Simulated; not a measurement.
# H on Al(111): change of the work function

Wanted: Δφ(θ) for H/Al(111), starting from the fcc site.

Program: an electronic-structure code. Level of theory: plane-wave DFT, PBE, built-in PAW (set soft_1); PAW set soft_1. Results are calculated unless marked as measured.

This is a report of a sequence of runs, with most program output left out.

### 1. Starting point

The cell holds 4 atoms: 4 Al. Cell: a = 2.864 Å, b = 2.864 Å, c = 25.015 Å, α = 90.0°, β = 90.0°, γ = 60.0°. Vacuum lies along c.

### 2. The clean slab

The bare slab comes first, as the zero from which every change is counted. The two lowest layers are held at bulk places and the upper ones relax. The dipole correction removes the false field that a one-sided slab makes across the periodic vacuum, so each face gets a flat vacuum level of its own.

Contents of input.yaml:

```yaml
crystal:
  lattice:
    - [2.8637824638, 0.0, 0.0]
    - [1.4318912319, 2.4801083646, 0.0]
    - [0.0, 0.0, 25.0148057707]
  atoms:
    - { symbol: Al, position: [0.0, 0.0, 0.3597869231] }
    - { symbol: Al, position: [0.3333333333, 0.3333333333, 0.4532623077] }
    - { symbol: Al, position: [0.6666666667, 0.6666666667, 0.5467376923] }
    - { symbol: Al, position: [0.0, 0.0, 0.6402130769] }
kpoints:
  mp_grid: { grid: [12, 12, 1] }
hamiltonian:
  xc: pbe
  pseudopotentials: { kind: paw, paw: { folder: soft_1 } }
scf:
  occupations: { method: fermi_dirac, width: 0.1 }
  convergence: { dr2_threshold: 1.0e-08 }
efield:
  axis: 3
  dipole_correction: true
  ramp_position: 0.97
  ramp_width: 0.06
relax:
  f_tol: 0.02
  max_steps: 60
  constraints: [{ sites: [0, 1] }]
output:
  write_potential: true
  write_density: true
  volumetric_format: npy
```

Started as:

```console
$ dft run input.yaml --threads 2 --pin off --max-ram 4096MiB --backend cpu --events-out ev --progress --plain --runs-dir out
```

It took 6.2 s on 2 threads of Arm Neoverse V1, shared host; peak memory 0.35 GiB.

The steps of the relaxation:

```tsv
step	energy less that of the first step (eV)	largest force component (eV/Å)
1	0.0000	0.1323
2	-0.0032	0.0571
3	-0.0034	0.0025
```

The run keeps the 6 symmetry operations that it works with, so distortions that break them were not tested.

The atoms that moved most (Å):

```tsv
atom	dx	dy	dz	length
Al4	0.000	0.000	-0.058	0.058
Al3	0.000	0.000	-0.053	0.053
```

Numbers from this step:

| Property | Result |
| --- | --- |
| energy at zero smearing | -2149.2535 eV |
| work function, upper face | 4.020 eV |
| dipole along the normal | -6.18e-5 e·Å |

Running mean over 2.338 Å of the planar mean; the ramp of the sawtooth is left out. Electron's electrostatic potential energy less the Fermi level against z:

```tsv
z (Å)	electron's electrostatic potential energy less the Fermi level (eV)
3.5	4.02
4.0	4.02
4.5	4.02
5.0	4.01
5.5	3.99
6.0	3.92
6.5	3.69
7.0	2.91
7.5	1.04
8.0	-1.000
8.5	-2.98
9.0	-3.91
9.5	-4.06
10.0	-4.08
10.5	-4.11
11.0	-4.11
11.5	-4.16
12.0	-4.28
12.5	-4.28
13.0	-4.27
13.5	-4.15
14.0	-4.12
14.5	-4.12
15.0	-4.10
15.5	-4.07
16.0	-3.88
16.5	-2.83
17.0	-0.823
17.5	1.23
18.0	3.02
18.5	3.72
19.0	3.93
19.5	3.99
20.0	4.01
20.5	4.02
21.0	4.02
21.5	4.02
```

The relaxation took 3 steps and lowered the energy by 0.0034 eV; the largest force on the free atoms ends at 0.0025 eV/Å.

The work function of the upper face is 4.02 eV.

### 3. The covered slab, k-mesh 4×4×1, coverage 0.111 ML

System of this step: Al36H (H/Al(111)). The cell holds 37 atoms: 36 Al and 1 H. Its edges and angles: a = 8.591 Å, b = 8.591 Å, c = 25.557 Å, α = 90.0°, β = 90.0°, γ = 60.0°. Vacuum lies along c.

The clean slab as it ended is repeated in the plane and the adsorbate is set on one face; the cell's size fixes the coverage, and the k-mesh shrinks with it to keep the sampling density about even. Adsorbate and upper layers relax, since the dipole depends on the height.

Contents of input.yaml:

```yaml
crystal:
  lattice:
    - [8.5913473915, 0.0, 0.0]
    - [4.2956736957, 7.4403250937, 0.0]
    - [0.0, 0.0, 25.5565748902]
  atoms:
    - { symbol: Al, position: [0.0, 0.0, 0.3521598664] }
    - { symbol: Al, position: [0.1111111111, 0.1111111111, 0.4436536836] }
    - { symbol: Al, position: [0.2222222222, 0.2222222222, 0.5330712161] }
    - { symbol: Al, position: [0.0, 0.0, 0.6243628091] }
    - { symbol: Al, position: [0.0, 0.3333333333, 0.3521598664] }
    - { symbol: Al, position: [0.1111111111, 0.4444444444, 0.4436536836] }
    - { symbol: Al, position: [0.2222222222, 0.5555555556, 0.5330712161] }
    - { symbol: Al, position: [0.0, 0.3333333333, 0.6243628091] }
[... 25 atom lines left out ...]
    - { symbol: Al, position: [0.7777777778, 0.7777777778, 0.4436536836] }
    - { symbol: Al, position: [0.8888888889, 0.8888888889, 0.5330712161] }
    - { symbol: Al, position: [0.6666666667, 0.6666666667, 0.6243628091] }
    - { symbol: H, position: [0.1111111111, 0.1111111111, 0.6478401336] }
kpoints:
  mp_grid: { grid: [4, 4, 1] }
hamiltonian:
  xc: pbe
  pseudopotentials: { kind: paw, paw: { folder: soft_1 } }
scf:
  occupations: { method: fermi_dirac, width: 0.1 }
  convergence: { dr2_threshold: 1.0e-08 }
efield:
  axis: 3
  dipole_correction: true
  ramp_position: 0.97
  ramp_width: 0.06
relax:
  f_tol: 0.02
  max_steps: 60
  constraints:
    - { sites: [0, 1, 4, 5, 8, 9, 12, 13, 16, 17, 20, 21, 24, 25, 28, 29, 32, 33] }
output:
  write_potential: true
  write_density: true
  volumetric_format: npy
```

Run time: 2.7 min. Hardware: 2 threads; peak memory 1.9 GiB.

The steps of the relaxation:

```tsv
step	energy less that of the first step (eV)	largest force component (eV/Å)
1	0.0000	0.9263
2	-0.1844	0.3807
3	-0.2117	0.1977
4	-0.2208	0.0363
5	-0.2211	0.0011
```

Forces are held to the 6 operations that the run works with; a distortion that breaks them can't arise in this run.

The atoms that moved most (Å):

```tsv
atom	dx	dy	dz	length
H37	0.000	0.000	0.312	0.312
Al8	0.000	0.059	0.006	0.059
Al4	-0.051	-0.030	0.006	0.059
Al16	0.051	-0.030	0.006	0.059
Al3	-0.011	-0.006	0.028	0.031
Al11	0.000	0.013	0.028	0.031
Al27	0.011	-0.006	0.028	0.031
Al35	-0.003	-0.002	-0.012	0.012
```

The relaxed structure:

```xyz
37
Lattice="8.5913 0.0000 0.0000 4.2957 7.4403 0.0000 0.0000 0.0000 25.5566" Properties=species:S:1:pos:R:3
Al    0.0000    0.0000    9.0000
Al    1.4319    0.8267   11.3383
Al    2.8528    1.6471   13.6518
Al   -0.0512   -0.0296   15.9627
Al    1.4319    2.4801    9.0000
Al    2.8638    3.3068   11.3383
Al    4.2923    4.1355   13.6307
Al    1.4319    2.5392   15.9627
Al    2.8638    4.9602    9.0000
Al    4.2957    5.7869   11.3383
Al    5.7276    6.6263   13.6518
Al    2.8593    4.9628   15.9657
Al    2.8638    0.0000    9.0000
Al    4.2957    0.8267   11.3383
Al    5.7276    1.6495   13.6307
Al    2.9150   -0.0296   15.9627
Al    4.2957    2.4801    9.0000
Al    5.7276    3.3068   11.3383
Al    7.1628    4.1355   13.6307
Al    4.2929    2.4785   15.9528
Al    5.7276    4.9602    9.0000
Al    7.1595    5.7869   11.3383
Al    8.5941    6.6121   13.6118
Al    5.7276    4.9635   15.9528
Al    5.7276    0.0000    9.0000
Al    7.1595    0.8267   11.3383
Al    8.6023    1.6471   13.6518
Al    5.7276   -0.0052   15.9657
Al    7.1595    2.4801    9.0000
Al    8.5913    3.3068   11.3383
Al   10.0232    4.1367   13.6118
Al    7.1623    2.4785   15.9528
Al    8.5913    4.9602    9.0000
Al   10.0232    5.7869   11.3383
Al   11.4524    6.6121   13.6118
Al    8.5959    4.9628   15.9657
H     1.4319    0.8267   16.8688
```

This step gave:

```
energy at zero smearing        : -19358.9270 eV
work function, upper face      : 3.997 eV
work function, lower face      : 4.049 eV
dipole along the normal        : 0.01834 e·Å
step between the vacuum levels : -0.05191 eV
```

Running mean over 2.338 Å of the planar mean; the ramp of the sawtooth is left out. The electron's electrostatic potential energy less the Fermi level by z:

z (Å), electron's electrostatic potential energy less the Fermi level (eV) and a bar from the least value:
```
      3.0       4.05 ##############################
      3.5       4.05 ##############################
      4.0       4.05 ##############################
      4.5       4.05 ##############################
      5.0       4.04 ##############################
      5.5       4.02 ##############################
      6.0       3.95 ##############################
      6.5       3.72 #############################
      7.0       2.93 ##########################
      7.5       1.06 ###################
      8.0      -0.98 ############
      8.5      -2.96 #####
      9.0      -3.89 #
      9.5      -4.05 #
     10.0      -4.07 #
     10.5      -4.10 #
     11.0      -4.10 #
     11.5      -4.14 
     12.0      -4.24 
     12.5      -4.24 
     13.0      -4.24 
     13.5      -4.14 
     14.0      -4.13 
     14.5      -4.14 
     15.0      -4.13 
     15.5      -4.13 
     16.0      -4.01 #
     16.5      -2.99 #####
     17.0      -0.99 ############
     17.5       1.07 ###################
     18.0       2.92 ##########################
     18.5       3.68 #############################
     19.0       3.91 #############################
     19.5       3.97 ##############################
     20.0       3.99 ##############################
     20.5       3.99 ##############################
     21.0       4.00 ##############################
     21.5       4.00 ##############################
     22.0       4.00 ##############################
     22.5       4.00 ##############################
```

The relaxation took 5 steps and lowered the energy by 0.22 eV; the largest force on the free atoms ends at 0.0011 eV/Å.

The covered face has 4.00 eV, -0.02 eV against the clean one; the bare back face has moved by +0.03 eV, a measure of how thin the slab is.

### 4. The covered slab, k-mesh 6×6×1, coverage 0.25 ML

System of this step: Al16H (H/Al(111)). The cell holds 17 atoms: 16 Al and 1 H. Its edges and angles: a = 5.728 Å, b = 5.728 Å, c = 25.557 Å, α = 90.0°, β = 90.0°, γ = 60.0°. Vacuum lies along c.

Another coverage, to see how the dipoles act on each other as their distance changes.

Contents of input.yaml:

```yaml
crystal:
  lattice:
    - [5.7275649276, 0.0, 0.0]
    - [2.8637824638, 4.9602167292, 0.0]
    - [0.0, 0.0, 25.5565748902]
  atoms:
    - { symbol: Al, position: [0.0, 0.0, 0.3521598664] }
    - { symbol: Al, position: [0.1666666667, 0.1666666667, 0.4436536836] }
    - { symbol: Al, position: [0.3333333333, 0.3333333333, 0.5330712161] }
    - { symbol: Al, position: [0.0, 0.0, 0.6243628091] }
    - { symbol: Al, position: [0.0, 0.5, 0.3521598664] }
    - { symbol: Al, position: [0.1666666667, 0.6666666667, 0.4436536836] }
    - { symbol: Al, position: [0.3333333333, 0.8333333333, 0.5330712161] }
    - { symbol: Al, position: [0.0, 0.5, 0.6243628091] }
    - { symbol: Al, position: [0.5, 0.0, 0.3521598664] }
    - { symbol: Al, position: [0.6666666667, 0.1666666667, 0.4436536836] }
    - { symbol: Al, position: [0.8333333333, 0.3333333333, 0.5330712161] }
    - { symbol: Al, position: [0.5, 0.0, 0.6243628091] }
    - { symbol: Al, position: [0.5, 0.5, 0.3521598664] }
    - { symbol: Al, position: [0.6666666667, 0.6666666667, 0.4436536836] }
    - { symbol: Al, position: [0.8333333333, 0.8333333333, 0.5330712161] }
    - { symbol: Al, position: [0.5, 0.5, 0.6243628091] }
    - { symbol: H, position: [0.1666666667, 0.1666666667, 0.6478401336] }
kpoints:
  mp_grid: { grid: [6, 6, 1] }
hamiltonian:
  xc: pbe
  pseudopotentials: { kind: paw, paw: { folder: soft_1 } }
scf:
  occupations: { method: fermi_dirac, width: 0.1 }
  convergence: { dr2_threshold: 1.0e-08 }
efield:
  axis: 3
  dipole_correction: true
  ramp_position: 0.97
  ramp_width: 0.06
relax:
  f_tol: 0.02
  max_steps: 60
  constraints: [{ sites: [0, 1, 4, 5, 8, 9, 12, 13] }]
output:
  dos: { projected: true, e_range: [-8, 4] }
  write_potential: true
  write_density: true
  volumetric_format: npy
  elf: true
```

Run time: 46 s. Hardware: 2 threads; peak memory 0.81 GiB; 90 s of CPU time.

Step by step:

```tsv
step	energy less that of the first step (eV)	largest force component (eV/Å)
1	0.0000	0.8760
2	-0.1632	0.3916
3	-0.1987	0.0711
4	-0.1997	0.0088
```

The run keeps the 6 symmetry operations that it works with, so distortions that break them were not tested.

The atoms that moved most (Å):

```tsv
atom	dx	dy	dz	length
H17	0.000	0.000	0.303	0.303
Al4	-0.040	-0.023	-0.006	0.046
Al12	0.040	-0.023	-0.006	0.046
Al8	0.000	0.046	-0.006	0.046
Al15	0.000	0.000	-0.039	0.039
Al7	0.000	0.008	0.027	0.028
Al3	-0.007	-0.004	0.027	0.028
Al11	0.007	-0.004	0.027	0.028
```

The relaxed structure:

```xyz
17
Lattice="5.7276 0.0000 0.0000 2.8638 4.9602 0.0000 0.0000 0.0000 25.5566" Properties=species:S:1:pos:R:3
Al    0.0000    0.0000    9.0000
Al    1.4319    0.8267   11.3383
Al    2.8571    1.6496   13.6506
Al   -0.0398   -0.0230   15.9509
Al    1.4319    2.4801    9.0000
Al    2.8638    3.3068   11.3383
Al    4.2957    4.1412   13.6506
Al    1.4319    2.5261   15.9509
Al    2.8638    0.0000    9.0000
Al    4.2957    0.8267   11.3383
Al    5.7342    1.6496   13.6506
Al    2.9036   -0.0230   15.9509
Al    4.2957    2.4801    9.0000
Al    5.7276    3.3068   11.3383
Al    7.1595    4.1335   13.5848
Al    4.2957    2.4801   15.9508
H     1.4319    0.8267   16.8596
```

Numbers from this step:

| Property | Result |
| --- | --- |
| energy at zero smearing | -8612.6446 eV |
| work function, upper face | 3.943 eV |
| work function, lower face | 4.059 eV |
| dipole along the normal | 0.01826 e·Å |
| step between the vacuum levels | -0.1163 eV |

The density of states has structure finer than the step of the table below, so its rows give means over 0.25 eV, whole bins alone (the curve runs from -8 to 1.98 eV). Peaks (eV: height): -5.020: 15.7, -4.900: 12.2, -3.790: 14.5, -1.950: 12.9, 0.300: 14.5, 0.420: 12.2, 1.230: 14.2.

Table of density of states by energy, zero at the Fermi level; means over each step:

```tsv
energy (eV)	density of states (states/eV a cell)
-7.75	3.52
-7.50	4.08
-7.25	3.58
-7.00	2.55
-6.75	4.82
-6.50	3.81
-6.25	5.14
-6.00	3.88
-5.75	3.38
-5.50	4.01
-5.25	3.83
-5.00	8.13
-4.75	5.75
-4.50	2.96
-4.25	5.26
-4.00	3.26
-3.75	7.60
-3.50	4.60
-3.25	6.25
-3.00	6.12
-2.75	5.40
-2.50	7.05
-2.25	6.11
-2.00	6.62
-1.75	5.71
-1.50	5.13
-1.25	6.36
-1.00	6.93
-0.75	6.33
-0.50	7.50
-0.25	7.35
0.00	6.61
0.25	7.70
0.50	8.97
0.75	7.58
1.00	6.49
1.25	7.80
1.50	6.82
1.75	5.42
```

Projected DOS per atom over height of the atomic layer and energy from the Fermi level. Layers: Al4 Al4 Al4 Al4 H from below.

Ten even steps from '0' (0.045 states/eV) to '9' (0.546 states/eV), each cell a mean:
```
75570
77770
87680
98790
86670
96670
77771
65550
75560
76670
67760
65551
76670
44441
34530
76671
33331
34421
45542
33332
34431
23332
```
Columns: height of the atomic layer (Å) from 9 to 16.9 (not evenly spaced); rows upwards: energy from the Fermi level (eV) from -7.96 to 1.95.

Electrostatic potential energy in the ca plane at fractional y = 0.167, with atoms of Al and H within 0.2 Å of it. With pseudopotentials it is smooth inside the atoms' cores, unlike the true potential.

Values in eV, 8 rows by 16 columns, each cell a mean:
```
-11  -4   0  -1  -3 -13  -2 -11  -3   4   4   4   4   4   4   4
 -4  -1  -8  -9  -1  -5   0  -4   0   4   4   4   4   4   4   4
  1   0  -7  -6  -1   1   2   1   3   4   4   4   4   4   4   4
 -4  -1  -9 -10  -1  -4   0  -4   0   4   4   4   4   4   4   4
-11  -4   0  -1  -3 -12  -2 -11  -3   4   4   4   4   4   4   4
 -4  -1  -8  -9  -1  -5   0  -4  -2   3   4   4   4   4   4   4
  1   0  -8  -6  -1   1   2   0 -12   2   4   4   4   4   4   4
 -4  -1  -9 -10  -1  -4   1  -3  -3   3   4   4   4   4   4   4
```
Columns run along c (16.0 Å, from fractional 0.33 to 0.95 of the cell; values clipped at the 3rd and 97th percentile), rows up along a (5.7 Å). Atoms in or near the plane, at fractional coordinates: Al at (0.44, 0.17), Al at (0.44, 0.67), H at (0.66, 0.17).

ELF in the ca plane at fractional y = 0.167, with atoms of Al and H within 0.2 Å of it. It is the smooth field of the valence electrons, not physical close to the nuclei.

Ten even steps from '0' (0.00) to '9' (1.00), each cell a mean:
```
76554455654455456666545432000000000000000000
76554455654455456666556532100000000000000000
77655555455555555445677642100000000000000000
66655641125655554334677653100000000000000000
55555631304655543223567653100000000000000000
66555631114655543223567653100000000000000000
66655553235556654344677643100000000000000000
76554555555555555556666542100000000000000000
76554455554455456666555431000000000000000000
76654555555555556655445542100000000000000000
67655553235556555443357886310000000000000000
56555631114665543322269999620000000000000000
56555631304665543222269999720000000000000000
66655541125655554332358998510000000000000000
77655555455555555554446664200000000000000000
```
Columns run along c (16.0 Å, from fractional 0.33 to 0.95 of the cell), rows up along a (5.7 Å). Atoms in or near the plane, at fractional coordinates: Al at (0.44, 0.17), Al at (0.44, 0.67), H at (0.66, 0.17).

Valence density in the ca plane at fractional y = 0.167, with atoms of Al and H within 0.2 Å of it. It is the smooth field of the valence electrons, not physical close to the nuclei.

Values in units of 1e-1 e/Å³, 8 rows by 16 columns, each cell a mean:
```
2.0 1.8 1.8 1.9 1.9 2.0 2.1 2.0 1.4 0.3 0.0 0.0 0.0 0.0 0.0 0.0
2.0 1.9 1.9 1.8 2.0 2.0 1.7 2.1 1.3 0.2 0.0 0.0 0.0 0.0 0.0 0.0
1.7 1.9 1.4 1.2 2.0 1.7 1.2 1.8 1.2 0.2 0.0 0.0 0.0 0.0 0.0 0.0
1.9 1.9 1.9 1.8 2.0 2.0 1.6 2.0 1.3 0.2 0.0 0.0 0.0 0.0 0.0 0.0
2.0 1.8 1.9 1.9 1.9 2.0 2.1 2.0 1.4 0.3 0.0 0.0 0.0 0.0 0.0 0.0
2.0 1.9 1.9 1.8 2.0 2.0 1.7 1.9 2.9 0.6 0.0 0.0 0.0 0.0 0.0 0.0
1.7 1.9 1.4 1.2 2.0 1.8 1.2 1.9 8.8 1.1 0.0 0.0 0.0 0.0 0.0 0.0
1.9 1.9 1.8 1.8 2.0 2.0 1.6 1.9 3.2 0.6 0.0 0.0 0.0 0.0 0.0 0.0
```
Columns run along c (16.0 Å, from fractional 0.33 to 0.95 of the cell), rows up along a (5.7 Å). Atoms in or near the plane, at fractional coordinates: Al at (0.44, 0.17), Al at (0.44, 0.67), H at (0.66, 0.17).

The relaxation took 4 steps and lowered the energy by 0.20 eV; the largest force on the free atoms ends at 0.0088 eV/Å.

By hand: a sheet of dipoles makes a step −p/(ε₀A) in the electron's potential. With e/ε₀ = 180.95 V·Å, p = 0.01826 e·Å and A = 28.41 Å², that is −180.95 × (0.01826) / 28.41 = -0.116 eV, and the two vacuum levels of the run differ by -0.116 eV.

The covered face has 3.94 eV, -0.08 eV against the clean one; the bare back face has moved by +0.04 eV, a measure of how thin the slab is.

### 5. The covered slab, k-mesh 6×6×1, coverage 0.5 ML

System of this step: Al8H (H/Al(111)). The cell holds 18 atoms: 16 Al and 2 H. Cell: a = 5.728 Å, b = 5.728 Å, c = 25.557 Å, α = 90.0°, β = 90.0°, γ = 60.0°. Vacuum lies along c.

input.yaml, as its differences from that of step 4:

```diff
@@ -23,2 +23,3 @@
     - { symbol: H, position: [0.1666666667, 0.1666666667, 0.6478401336] }
+    - { symbol: H, position: [0.6666666667, 0.1666666667, 0.6478401336] }
 kpoints:
```

The job ended after 1.8 min (2 threads; peak memory 0.95 GiB; 3.5 min of CPU time).

(Continued in part 2 of 2.)

[Logs are printed without paths, hosts, clocks, repeated set-up lines and the standing remarks that a program may print on its own settings, such as how far it seeks lower states.]

[Hosts, paths, dates, database ids (printed as entryN), source tags and the programs' standing remarks are cut or masked in the printed files.]

[Maps of the electrostatic potential energy from the program leave out the sawtooth potential of an applied field or a dipole correction, so their vacuum need not be flat; planar profiles and work functions include it.]
